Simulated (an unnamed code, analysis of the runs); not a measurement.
# Scatterers in a linear C chain, part 3 of 5

Wanted: T(E), conductance and thermopower of the chain with each of a few defects.

unnamed code; DFT PBE, plane waves, PAW; relaxation of a chain's period (the session's first sound run).

So far, conductance of the junction (G₀): step 5 (transmission between the leads, 20 atoms, spin none) 1.84. Also channels at the energy nearest the Fermi level, one spin: step 3 (bands of the perfect wire) 2.

### Step 6. Landauer integrals, 20 atoms

This step: Landauer integrals over the computed T(E), interpolated linearly between its energies (analysis of the runs above).

Conductance and thermopower are moments of T(E) over the thermal window; sliding the window along E stands for a gate that leaves T(E) rigid.

Numbers from this step:

| Quantity | Value |
| --- | --- |
| conductance at 300 K, interpolated from T(E) | 1.844 G₀ |
| thermopower at 300 K | 0.01476 μV/K |
| Lorenz number over L0 | 1.0000 |

T(E) held rigid; rough near sharp steps of T(E). Table of conductance at 300 K by shift of the leads' level:

| shift of the leads' level (eV) | conductance at 300 K (G₀) |
| --- | --- |
| -1.65 | 2.00 |
| -1.55 | 2.00 |
| -1.45 | 2.00 |
| -1.40 | 2.00 |
| -1.30 | 1.99 |
| -1.20 | 1.98 |
| -1.10 | 1.97 |
| -1.05 | 1.97 |
| -0.95 | 1.95 |
| -0.85 | 1.94 |
| -0.75 | 1.92 |
| -0.65 | 1.90 |
| -0.60 | 1.90 |
| -0.50 | 1.88 |
| -0.40 | 1.87 |
| -0.30 | 1.86 |
| -0.20 | 1.85 |
| -0.15 | 1.85 |
| -0.05 | 1.84 |
| 0.05 | 1.84 |
| 0.15 | 1.85 |
| 0.20 | 1.85 |
| 0.30 | 1.86 |
| 0.40 | 1.87 |
| 0.50 | 1.88 |
| 0.60 | 1.89 |
| 0.65 | 1.90 |
| 0.75 | 1.91 |
| 0.85 | 1.93 |
| 0.95 | 1.94 |
| 1.05 | 1.96 |
| 1.10 | 1.96 |
| 1.20 | 1.98 |
| 1.30 | 1.98 |
| 1.40 | 1.99 |
| 1.45 | 1.99 |
| 1.55 | 2.00 |
| 1.65 | 2.00 |

T(E) held rigid; rough near sharp steps of T(E). The thermopower at 300 K by shift of the leads' level:

| shift of the leads' level (eV) | thermopower at 300 K (μV/K) |
| --- | --- |
| -1.65 | -0.107 |
| -1.55 | -0.0395 |
| -1.45 | 0.0598 |
| -1.40 | 0.118 |
| -1.30 | 0.241 |
| -1.20 | 0.362 |
| -1.10 | 0.468 |
| -1.05 | 0.513 |
| -0.95 | 0.583 |
| -0.85 | 0.622 |
| -0.75 | 0.630 |
| -0.65 | 0.609 |
| -0.60 | 0.589 |
| -0.50 | 0.531 |
| -0.40 | 0.452 |
| -0.30 | 0.357 |
| -0.20 | 0.250 |
| -0.15 | 0.193 |
| -0.05 | 0.0750 |
| 0.05 | -0.0454 |
| 0.15 | -0.163 |
| 0.20 | -0.220 |
| 0.30 | -0.327 |
| 0.40 | -0.420 |
| 0.50 | -0.496 |
| 0.60 | -0.551 |
| 0.65 | -0.569 |
| 0.75 | -0.588 |
| 0.85 | -0.581 |
| 0.95 | -0.549 |
| 1.05 | -0.496 |
| 1.10 | -0.463 |
| 1.20 | -0.387 |
| 1.30 | -0.302 |
| 1.40 | -0.215 |
| 1.45 | -0.173 |
| 1.55 | -0.0948 |
| 1.65 | -0.0292 |

The two levels move by half the bias each and T(E) is held rigid. The current from the zero-bias T(E) by bias:

| bias (V) | current from the zero-bias T(E) (μA) |
| --- | --- |
| 0.000 | 0 |
| 0.100 | 14.3 |
| 0.200 | 28.6 |
| 0.300 | 42.9 |
| 0.400 | 57.2 |
| 0.500 | 71.5 |
| 0.600 | 85.9 |
| 0.700 | 100 |
| 0.800 | 115 |
| 0.900 | 129 |
| 1.000 | 144 |
| 1.100 | 158 |
| 1.200 | 173 |
| 1.300 | 188 |
| 1.400 | 202 |
| 1.500 | 217 |
| 1.600 | 232 |
| 1.700 | 247 |
| 1.800 | 262 |
| 1.900 | 277 |
| 2.000 | 292 |

By hand, Mott's formula: S = −(π²k²T/3e) d ln T/dE, and π²k²T/3e = 7.33 μV/K × eV at 300 K. The computed T is 1.84 at -0.075 eV and 1.84 at +0.065 eV, so d ln T/dE ≈ -0.00287 per eV and S ≈ 0.0210 μV/K, against 0.0148 from the integrals.

The thermopower is 0.0148 μV/K. The Lorenz ratio is 1.00, where the Wiedemann-Franz law gives 1. Moving the level by up to 0.1 eV either way gives -0.10 to 0.13 μV/K.

### Step 7. Transmission, 16 atoms, spin none

This step: DFT PBE, plane waves, PAW; transmission of a junction in a chain (unnamed code).

System of this step: linear C chain, one atom moved sideways, not relaxed. The cell holds 16 atoms: 16 C. Its edges and angles: a = 7.500 Å, b = 7.500 Å, c = 20.520 Å, α = 90.0°, β = 90.0°, γ = 90.0°. Regions: held atoms, 8 atoms (8 C); free atoms, 8 atoms (8 C). Vacuum lies along a and b. The structure's axis is c.

The transmission is computed for this geometry in the same way.

File input.yaml:

```yaml
crystal:
  lattice:
    - [7.5, 0.0, 0.0]
    - [0.0, 7.5, 0.0]
    - [0.0, 0.0, 20.5202488107]
  atoms:
    - { symbol: C, position: [0.5, 0.5, 0.0] }
    - { symbol: C, position: [0.5, 0.5, 0.0625] }
    - { symbol: C, position: [0.5, 0.5, 0.125] }
    - { symbol: C, position: [0.5, 0.5, 0.1875] }
    - { symbol: C, position: [0.5, 0.5, 0.25] }
    - { symbol: C, position: [0.5, 0.5, 0.3125] }
    - { symbol: C, position: [0.5, 0.5, 0.375] }
    - { symbol: C, position: [0.5, 0.5, 0.4375] }
    - { symbol: C, position: [0.553333333, 0.5, 0.5] }
    - { symbol: C, position: [0.5, 0.5, 0.5625] }
    - { symbol: C, position: [0.5, 0.5, 0.625] }
    - { symbol: C, position: [0.5, 0.5, 0.6875] }
    - { symbol: C, position: [0.5, 0.5, 0.75] }
    - { symbol: C, position: [0.5, 0.5, 0.8125] }
    - { symbol: C, position: [0.5, 0.5, 0.875] }
    - { symbol: C, position: [0.5, 0.5, 0.9375] }
kpoints:
  mp_grid: { grid: [1, 1, 6] }
scf:
  occupations: { method: fermi_dirac, width: 0.05 }
hamiltonian:
  xc: pbe
output:
  transmission:
    e_range: [-2, 2]
    de: 0.035
    kmesh: [1, 1]
    reduced_basis: true
    leads: [[15, 0]]
  dos: { projected: true, e_range: [-4, 3] }
  write_potential: true
  write_density: true
  volumetric_format: npy
```

Run with:

```sh
dft run input.yaml --threads 4 --pin off --max-ram 8192MiB --backend cpu --events-out ev --progress --plain --runs-dir out
```

Numbers of over 12 decimals in the logs are rounded to 6 here.

What it wrote:

```text
[...]
Crystal: 16 atoms, lattice volume = 1154.264 Å³
Basis set: ecut = 420 eV, 22613 PW (Γ)
Bands: 48, of which v1, the nominal top of the filled ones, is band 32 counted from 1 (31 counted from 0)
Symmetry: 4 space group operations
[...]
k-points: 4 of 6
[...]
SCF iter   1: F=—  HF=-3998.834101 eV  |F-HF|=—  |Δ(HF+E_count)|=         —  Δρ=3.16e-3  dr2=5.56e-2  ethr=1.77e-3  ⟨swp⟩=12.5  Hψ=1323  notcnv=0  defer=21
[...]
SCF iter   7: F=-3998.846904 eV  HF=-3998.846904 eV  |F-HF|=4.54e-9  |Δ(HF+E_count)|=   6.65e-8  Δρ=8.32e-7  dr2=2.80e-8  ethr=1.56e-10  ⟨swp⟩=25.0  Hψ=1073  notcnv=0
SCF 1 converged in 7 iterations: F = -3998.846904 eV  dr2 = 2.80e-8
[...]
transmission: 26 of 156 steps passed
transmission: 52 of 156 steps passed
[...]
transmission: 156 of 156 steps passed
[...]
SCF converged after 7 iterations
Free energy (F): -3998.846904 eV
[...]
Internal energy: -3998.806772 eV  (E = F + TS)
E sigma→0 (E₀):  -3998.826838 eV
Entropy (-TS):   -0.040132 eV (-2.508 meV/atom)
Fermi energy:    -3.837895 eV
[...]
--- Band table (eV) ---
  k-point 0: bands = [... 28 lower, -6.0863, -6.0548, -3.9221, -3.8382, -3.8086, -3.7949, -1.3176, -1.0181, ... 12 higher]
  k-point 1: bands = [... 28 lower, -5.7690, -5.7432, -4.2893, -4.2231, -3.4579, -3.3649, -1.6606, -1.4726, ... 12 higher]
  k-point 2: bands = [... 28 lower, -5.4230, -5.3890, -4.6806, -4.6280, -3.0285, -2.9132, -2.1121, -1.9651, ... 12 higher]
  k-point 3: bands = [... 28 lower, -5.0891, -5.0314, -5.0299, -5.0025, -2.6609, -2.4885, -2.4675, -2.4244, ... 12 higher]
--- Transmission ---
  basis      : 497 plane waves across, 26 finite elements along
  points     : 1, standing for a mesh of 1 x 1
[...]
filled         : 0.2 meV under the level at which it is neutral
    channels       : 2.000000e0 a spin
[...]
junction   : crystal 0 to crystal 0, 0.11 to 19.35 Å
    transmission   : 1.988110e0 a spin
[...]
conductance    : 2.7385e14 S/m² at 300 K (2.7384e14 on every other energy)
[...]
resistance     : 2.1825e-5 Ω µm² beyond half of each lead's own
```

It took 17 s on 4 threads of Arm Neoverse V1, shared host; peak memory 1.2 GiB.

This step gave:

```yaml
energy_at_zero_smearing: -3998.8268 eV
transmission_at_the_energy_nearest_the_fermi_level_one_spin: 1.988
step_of_the_lead_s_hamiltonian: 4.1 meV
conductance_of_the_junction: 1.988 G₀
```

The transmission, one spin by energy, zero at the Fermi level:

energy (eV), transmission, one spin and a bar from the least value:
```
   -2.000       1.99 ##############################
   -1.790       1.99 ##############################
   -1.615       1.99 ##############################
   -1.405       1.99 ##############################
   -1.195       1.99 ##############################
   -0.985       1.99 ##############################
   -0.810       1.99 ##############################
   -0.600       1.99 ##############################
   -0.390       1.99 #############################
   -0.215       1.99 #############################
   -0.005       1.99 ############################
    0.205       1.99 ###########################
    0.415       1.98 #########################
    0.590       1.98 #######################
    0.800       1.97 ####################
    1.010       1.97 #################
    1.185       1.96 ##############
    1.395       1.95 ##########
    1.605       1.95 #####
    1.815       1.94
```

The open channels of the lead, one spin stays at 2 for energy from -2 to 1.99 eV.

Projected DOS an atom over height of the atomic layer and energy from the Fermi level. Layers: C C C C C C C C C C C C C C C C (hydrogen named only where alone); broadened by a Gaussian of 0.15 eV, since few k-points sample the long cell.

Ten even steps from '_' (0.131 states/eV) to '@' (0.488 states/eV), each cell a mean:
```
______________......____________
__..__..__..__..--..__..__..__..
__::__::........==........::__::
..::............--............::
..::..::......::--::......::..::
__..__..__..__::::::__..__..__..
................::..............
::..::..::..::::==::::..::..::..
::..::..::::::::==::::::::..::..
::..::::::::::::--::::::::::::..
::..::..::::..::--::..::::..::..
::::::::::::::::==::::::::::::::
::--::::::::::--++--::::::::::--
--------::--::--++--::--::------
::----::----::--==--::----::----
::------------==++==------------
--====--====--==**==--====--====
--====--====--==##==--====--====
==========----++**++----========
**==--**++--++******++--++**--==
%%++--**##====%%@@%%====##**--++
++==--++++--==##%%##==--++++--==
```
Columns: height of the atomic layer (Å) from 0 to 19.2; rows upwards: energy from the Fermi level (eV) from -3.98 to 1.47.

The conductance is 1.99 G₀, with 2 channels a spin open in the lead. The lead's Hamiltonian steps by 4.1 meV, which the program lets pass, though it counts in the error estimate.

### Step 8. Landauer integrals, 16 atoms

This step: Landauer integrals over the computed T(E), interpolated linearly between its energies (analysis of the runs above).

Numbers from this step:

| Property | Result |
| --- | --- |
| conductance at 300 K, interpolated from T(E) | 1.988 G₀ |
| thermopower at 300 K | 0.03300 μV/K |
| Lorenz number over L0 | 0.9994 |

T(E) held rigid; rough near sharp steps of T(E). The conductance at 300 K by shift of the leads' level:

shift of the leads' level (eV), conductance at 300 K (G₀) and a bar from the least value:
```
     -1.6       1.99 ##############################
     -1.4       1.99 ##############################
     -1.2       1.99 ##############################
     -1.0       1.99 ##############################
     -0.8       1.99 ##############################
     -0.6       1.99 ##############################
     -0.4       1.99 #############################
     -0.2       1.99 #############################
      0.0       1.99 ############################
      0.2       1.99 ##########################
      0.4       1.98 ########################
      0.6       1.98 ######################
      0.8       1.97 ##################
      1.0       1.97 ###############
      1.2       1.96 ##########
      1.4       1.95 #####
      1.6       1.95
```

T(E) held rigid; rough near sharp steps of T(E). Table of thermopower at 300 K by shift of the leads' level:

| shift of the leads' level (eV) | thermopower at 300 K (μV/K) |
| --- | --- |
| -1.6 | 0.00244 |
| -1.4 | 0.00252 |
| -1.2 | 0.00165 |
| -1.0 | 0.00139 |
| -0.8 | 0.00299 |
| -0.6 | 0.00653 |
| -0.4 | 0.0127 |
| -0.2 | 0.0214 |
| 0.0 | 0.0330 |
| 0.2 | 0.0474 |
| 0.4 | 0.0642 |
| 0.6 | 0.0825 |
| 0.8 | 0.100 |
| 1.0 | 0.117 |
| 1.2 | 0.132 |
| 1.4 | 0.145 |
| 1.6 | 0.157 |

The two levels move by half the bias each and T(E) is held rigid. The current from the zero-bias T(E) by bias:

| bias (V) | current from the zero-bias T(E) (μA) |
| --- | --- |
| 0.000 | 0 |
| 0.100 | 15.4 |
| 0.200 | 30.8 |
| 0.300 | 46.2 |
| 0.400 | 61.6 |
| 0.500 | 77.0 |
| 0.600 | 92.4 |
| 0.700 | 108 |
| 0.800 | 123 |
| 0.900 | 139 |
| 1.000 | 154 |
| 1.100 | 169 |
| 1.200 | 185 |
| 1.300 | 200 |
| 1.400 | 215 |
| 1.500 | 231 |
| 1.600 | 246 |
| 1.700 | 262 |
| 1.800 | 277 |
| 1.900 | 292 |
| 2.000 | 308 |

The thermopower is 0.0330 μV/K. The Lorenz ratio is 1.00, where the Wiedemann-Franz law gives 1. Moving the level by up to 0.1 eV either way gives 0.027 to 0.040 μV/K.

(Part 3 of 5 ends here.)

[Logs are printed without paths, hosts, clocks, repeated set-up lines and the standing remarks that a program may print on its own settings, such as how far it seeks lower states.]

[Hosts, paths, dates, database ids (printed as entryN), source tags and the programs' standing remarks are cut or masked in the printed files.]
